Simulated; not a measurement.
# A ladder of settings on twisted graphene double bilayer, 21.79° (56 atoms)

One fixed geometry of twisted graphene double bilayer, 21.79° (56 atoms) is solved on a ladder of settings.

Method: Kohn-Sham DFT, PBE+D3(BJ), PAW (set soft_2), plane waves.

Report form: the programs' logs are mostly left out.

## (1) Set-up

The cell holds 56 atoms: 56 C. Its edges and angles: a = 6.508 Å, b = 6.509 Å, c = 24.080 Å, α = 90.0°, β = 90.0°, γ = 120.0°. It derives from C (graphene). Graphene (a = 2.46 Å) under graphene (a = 2.46 Å), double bilayer, commensurate cell of 7 unit cells a layer, twist 21.79 deg; facing planes 3.44, 3.32, 3.32 Å apart as built; 14 Å of vacuum; minimised with a classical potential. Regions: layer 1, 14 atoms (14 C); layer 2, 14 atoms (14 C); layer 3, 14 atoms (14 C); layer 4, 14 atoms (14 C). Vacuum lies along c.

Limits known from the start: The cell is under 6 Å thick along two periodic directions, so every atom has periodic images of itself close by, which move with it.

## (2) Plane-wave single point

The first run fixes the reference, at a cutoff of 420 eV.

Input file input.yaml:

```yaml
crystal:
  lattice:
    - [6.5085, 0.0, 0.0]
    - [-3.25425, 5.63653, 0.0]
    - [0.0, 0.0, 24.08]
  atoms:
    - { symbol: C, position: [0.19048, 0.2381, 0.29125] }
    - { symbol: C, position: [0.2381, 0.04762, 0.29122] }
    - { symbol: C, position: [0.33333, 0.66667, 0.29125] }
    - { symbol: C, position: [0.38095, 0.47619, 0.29122] }
    - { symbol: C, position: [0.47619, 0.09524, 0.29125] }
    - { symbol: C, position: [0.52381, 0.90476, 0.29122] }
    - { symbol: C, position: [0.61905, 0.52381, 0.29125] }
    - { symbol: C, position: [0.66667, 0.33333, 0.29122] }
[... 44 atom lines left out ...]
    - { symbol: C, position: [0.19048, 0.95238, 0.71127] }
    - { symbol: C, position: [0.14286, 0.71429, 0.71124] }
    - { symbol: C, position: [0.33334, 0.66667, 0.71127] }
    - { symbol: C, position: [0.28572, 0.42858, 0.71124] }
kpoints:
  mp_grid: { grid: [3, 3, 1] }
hamiltonian:
  xc: pbe
  dispersion: d3bj
scf:
  occupations: { method: gaussian, width: 0.025 }
output:
  forces: true
  populations: intrinsic
  dos:
    method: { smearing: { sigma: 0.1 } }
    de: 0.1
    projected:
      site_lists:
        C: [C]
        layer_1: [0, 1, 2, 3, 4, 5, 6, 7, 8, 9, 10, 11, 12, 13]
        layer_2: [14, 15, 16, 17, 18, 19, 20, 21, 22, 23, 24, 25, 26, 27]
        layer_3: [28, 29, 30, 31, 32, 33, 34, 35, 36, 37, 38, 39, 40, 41]
        layer_4: [42, 43, 44, 45, 46, 47, 48, 49, 50, 51, 52, 53, 54, 55]
  eigenvalues: true
  write_density: true
  write_potential: true
  volumetric_format: npy
  elf: true
```

Launch:

```bash
$ dft run input.yaml --threads 4 --pin off --max-ram 8192MiB --backend cpu --events-out ev --progress --plain --runs-dir out
```

Elapsed: 22 s, on 4 threads of Arm Neoverse V2, shared host; peak memory 2 GiB; 84 s of CPU time.

The program notes that positions were snapped to a detected symmetry and the exchange-correlation potential is rough where the density is thin.

Numbers from this run:

```
free energy                                   : -14059.3603 eV
free energy per atom                          : -251.0600 eV/atom
SCF cycles                                    : 11
r.m.s. force component                        : 0.02493 eV/Å
longest force                                 : 0.07134 eV/Å
Fermi energy                                  : 2.032 eV
levels partly filled by over 2 per cent       : 4
potential in mid-vacuum, over the Fermi level : 4.254 eV
potential 4.5 Å over the upper face           : 4.254 eV
potential 4.5 Å under the lower face          : 4.254 eV
```

The r.m.s. force component of 0.025 eV/Å sets the scale for the differences below.

## (3) Isolated slab (cell lengthened by the program)

Periodic images along the normal couple through the vacuum; this run cuts them off.

Changes to input.yaml since step 2:

```diff
@@ -7,2 +7,3 @@
     [... the 56 atom lines of step 2 ...]
+  periodic: [true, true, false]
 kpoints:
@@ -16,3 +17,3 @@
   forces: true
-  populations: intrinsic
+  populations: true
   dos:
@@ -31,2 +32 @@
   volumetric_format: npy
-  elf: true
```

The job ended after 49 s (4 threads; peak memory 3.4 GiB; 3.2 min of CPU time).

The program notes that it set the height of the cell itself.

Forces differ from the reference by 0.05 meV/Å r.m.s.; the energy by +0.18 meV/atom. It took 49 s and 12 cycles; the reference's time can't be set against it, since the two runs asked for unlike analyses.

Read from the output:

```yaml
free_energy: -14059.3504 eV
free_energy_per_atom: -251.0598 eV/atom
scf_cycles: 12
r_m_s_force_component: 0.02495 eV/Å
longest_force: 0.07136 eV/Å
fermi_energy: -4.254 eV
levels_partly_filled_by_over_2_per_cent: 4
potential_4p5_a_over_the_upper_face: 4.254 eV
potential_4p5_a_under_the_lower_face: 4.254 eV
spilling_of_the_projection: 0.009211
```

Length of the force by element:

```
element  coordination  atoms  mean length of the force (eV/Å)  spread  least    most
      C           all     56                           0.0397  0.0172  0.007  0.0714
```

The mean of these charges, 0.037 e, is only the charge that the projection spills.

Löwdin charges by element (they lack the spilled electrons, 0.037 e an atom on average):

```
element  coordination  atoms  mean charge (e)  spread   least    most
      C           all     56           0.0368   0.003  0.0322  0.0405
```

By region:

```
 region  atoms  mean length of the force (eV/Å)
layer 1     14                            0.036
layer 2     14                            0.043
layer 3     14                            0.042
layer 4     14                            0.037
```

States in the cell by windows of 1 eV, zero at the Fermi level; the larger projections on atomic orbitals stand beside the total:

```
from (eV)  to (eV)  total   C p  layer 4  layer 1  layer 2  layer 3  C s
      -18      -17    5.3   1.8      1.3      1.3      1.3      1.3  3.3
      -17      -16   12.5   4.9      3.0      3.0      3.2      3.2  7.4
      -16      -15    5.7   2.5      1.4      1.4      1.4      1.4  3.1
      -15      -14   11.4   5.2      2.8      2.8      2.8      2.8  6.0
      -14      -13    4.3   2.0      1.0      1.0      1.1      1.1  2.3
      -13      -12   14.7   9.6      3.7      3.7      3.6      3.6  5.0
      -12      -11    6.7   4.5      1.7      1.7      1.6      1.6  2.1
      -11      -10    9.4   7.0      2.3      2.3      2.3      2.3  2.3
      -10       -9   12.6  10.1      3.1      3.1      3.1      3.1  2.3
       -9       -8   10.3   8.6      2.4      2.4      2.7      2.7  1.6
       -8       -7   16.2  14.6      4.2      4.2      3.8      3.8  1.4
       -7       -6   27.9  26.3      6.9      6.9      7.0      7.0  1.4
       -6       -5   17.8  17.5      4.0      4.0      4.8      4.8  0.2
       -5       -4   18.6  18.1      5.2      5.2      4.1      4.1  0.4
       -4       -3   14.9  14.8      3.3      3.3      4.1      4.1  0.0
       -3       -2   11.9  11.9      3.2      3.2      2.7      2.7  0.0
       -2       -1    7.0   6.9      1.6      1.6      1.8      1.8  0.0
       -1        0    1.7   1.7      0.4      0.4      0.4      0.4  0.0
        0        1    1.9   1.9      0.5      0.5      0.5      0.5  0.0
        1        2    7.2   7.0      1.9      1.9      1.6      1.6  0.0
        2        3   14.1  13.6      3.3      3.3      3.5      3.5  0.0
        3        4    3.5   2.4      0.6      0.6      0.6      0.6  0.0
        4        5    8.9   5.7      1.5      1.5      1.4      1.4  0.0
```

Between -20 and -18 eV lie 15 more states.

The levels nearest the highest filled one (over half full), pooled over k-points and spins:

```
level less the highest filled one (eV)  occupation
                                 -1.57           2
                                 -1.33           2
                                -0.311           2
                                -0.311           2
                                     0        1.04
                                     0        1.04
                                0.0016       0.963
                                0.0017       0.963
                                 0.330           0
                                 0.330           0
                                  1.30           0
                                  1.44           0
```

Planar average of the electrostatic potential energy along the normal, with the Fermi level as zero, after a running mean with a triangular window 4 Å wide at its base:

```
height (Å)  potential energy (eV)
       0.0                   4.25
       1.3                   4.25
       2.5                   4.25
       3.8                   4.23
       5.0                   2.76
       6.3                  -6.17
       7.5                  -7.73
       8.8                  -2.39
      10.0                  -8.06
      11.3                  -4.99
      12.5                  -3.15
      13.8                  -9.19
      15.1                  -2.83
      16.3                  -5.48
      17.6                  -7.59
      18.8                   0.77
      20.1                   4.20
      21.3                   4.25
      22.6                   4.25
      23.8                   4.25
      25.1                   4.25
      26.3                   4.25
      27.6                   4.25
      28.8                   4.25
      30.1                   4.25
      31.4                   4.25
      32.6                   4.25
      33.9                   4.25
      35.1                   4.25
      36.4                   4.25
      37.6                   4.25
      38.9                   4.25
      40.1                   4.25
      41.4                   4.25
      42.6                   4.25
      43.9                   4.25
```

## (4) Functional PBEsol+D3(BJ)

PBEsol restores the gradient expansion of exchange for slowly varying densities and usually gives shorter bonds in solids than PBE. Besides, the parameters of the dispersion term change with the functional.

This step: Kohn-Sham DFT, PBEsol+D3(BJ), PAW (set soft_2), plane waves.

Changes to input.yaml since step 3:

```diff
@@ -7,3 +7,2 @@
     [... the 56 atom lines of step 2 ...]
-  periodic: [true, true, false]
 kpoints:
@@ -11,3 +10,3 @@
 hamiltonian:
-  xc: pbe
+  xc: pbesol
   dispersion: d3bj
@@ -19,3 +18,3 @@
   dos:
-    method: { smearing: { sigma: 0.1 } }
+    method: { smearing: { sigma: 0.15 } }
     de: 0.1
@@ -29,4 +28 @@
   eigenvalues: true
-  write_density: true
-  write_potential: true
-  volumetric_format: npy
```

Run time: 20 s. Hardware: 4 threads; peak memory 2 GiB.

Forces differ from the reference by 4.6 meV/Å r.m.s.

## (5) Functional BLYP+D3(BJ)

BLYP pairs Becke exchange with LYP correlation, a common choice for molecules and liquids; it tends to underbind solids. Besides, the parameters of the dispersion term change with the functional.

This step: Kohn-Sham DFT, BLYP+D3(BJ), PAW (set soft_2), plane waves.

Changes to input.yaml since step 4:

```diff
@@ -10,3 +10,3 @@
 hamiltonian:
-  xc: pbesol
+  xc: blyp
   dispersion: d3bj
```

Elapsed: 22 s, on 4 threads; peak memory 2 GiB.

Forces differ from the reference by 9.3 meV/Å r.m.s.

## (6) K-mesh 4×4×1

Large cells are often run on few k-points; this run checks whether the reference had enough.

This step: Kohn-Sham DFT, PBE+D3(BJ), PAW (set soft_2), plane waves.

Changes to input.yaml since step 5:

```diff
@@ -8,5 +8,5 @@
 kpoints:
-  mp_grid: { grid: [3, 3, 1] }
+  mp_grid: { grid: [4, 4, 1] }
 hamiltonian:
-  xc: blyp
+  xc: pbe
   dispersion: d3bj
@@ -18,3 +18,3 @@
   dos:
-    method: { smearing: { sigma: 0.15 } }
+    method: { smearing: { sigma: 0.08 } }
     de: 0.1
```

Run time: 33 s. Hardware: 4 threads; peak memory 2.3 GiB; 1.7 min of CPU time.

Forces differ from the reference by 14 meV/Å r.m.s.; the energy by -10 meV/atom. It took 33 s and 8 cycles; the reference's time can't be set against it, since the two runs asked for unlike analyses.

## (7) Other settings

Changed here: scf.initial_density.chi_scale = 0.3, scf.occupations.method = "methfessel_paxton" and scf.occupations.width = 0.005.

input.yaml, the sections that differ from step 6:

```yaml
kpoints:
  mp_grid: { grid: [3, 3, 1] }
scf:
  occupations: { method: methfessel_paxton, width: 0.005 }
  initial_density: { chi_scale: 0.3 }
output:
  forces: true
  populations: intrinsic
  dos:
    method: { smearing: { sigma: 0.15 } }
    de: 0.1
    projected:
      site_lists:
        C: [C]
        layer_1: [0, 1, 2, 3, 4, 5, 6, 7, 8, 9, 10, 11, 12, 13]
        layer_2: [14, 15, 16, 17, 18, 19, 20, 21, 22, 23, 24, 25, 26, 27]
        layer_3: [28, 29, 30, 31, 32, 33, 34, 35, 36, 37, 38, 39, 40, 41]
        layer_4: [42, 43, 44, 45, 46, 47, 48, 49, 50, 51, 52, 53, 54, 55]
  eigenvalues: true
# crystal, hamiltonian: as in step 6
```

Run time: 34 s. Hardware: 4 threads; peak memory 2 GiB; 2.2 min of CPU time.

Forces differ from the reference by 0.035 meV/Å r.m.s.; the energy by +0.20 meV/atom. It took 34 s and 40 cycles; the reference's time can't be set against it, since the two runs asked for unlike analyses.

## (8) Cost against change

Each row is set against the plane-wave reference (Kohn-Sham DFT, PBE+D3(BJ), PAW (set soft_2), plane waves; r.m.s. force component 0.0249 eV/Å). Energies are set beside the reference only for runs with its functional, potentials and electron count. Times are for 4 threads of Arm Neoverse V2, shared host. The reference's time includes ELF and grids, which some other runs skip.

```
                                                                                                                run  Δ force, r.m.s. (meV/Å)  Δ energy (meV/atom)  cycles  time  host memory (GiB)
                                                                                                          reference                        -                    -      11  22 s                2.0
                                                                     isolated slab (cell lengthened by the program)                     0.05                0.177      12  49 s                3.4
                                                                                           functional PBEsol+D3(BJ)                     4.61                    -      12  20 s                2.0
                                                                                             functional BLYP+D3(BJ)                     9.35                    -      13  22 s                2.0
                                                                                                       k-mesh 4×4×1                     14.0                -10.5       8  33 s                2.3
scf.initial_density.chi_scale = 0.3, scf.occupations.method = "methfessel_paxton" and scf.occupations.width = 0.005                    0.035                0.201      40  34 s                2.0
```

[end of part 1 of 2]

[Logs are printed without paths, hosts, clocks, repeated set-up lines and the standing remarks that a program may print on its own settings, such as how far it seeks lower states.]

[Hosts, paths, dates, database ids (printed as entryN), source tags and the programs' standing remarks are cut or masked in the printed files.]
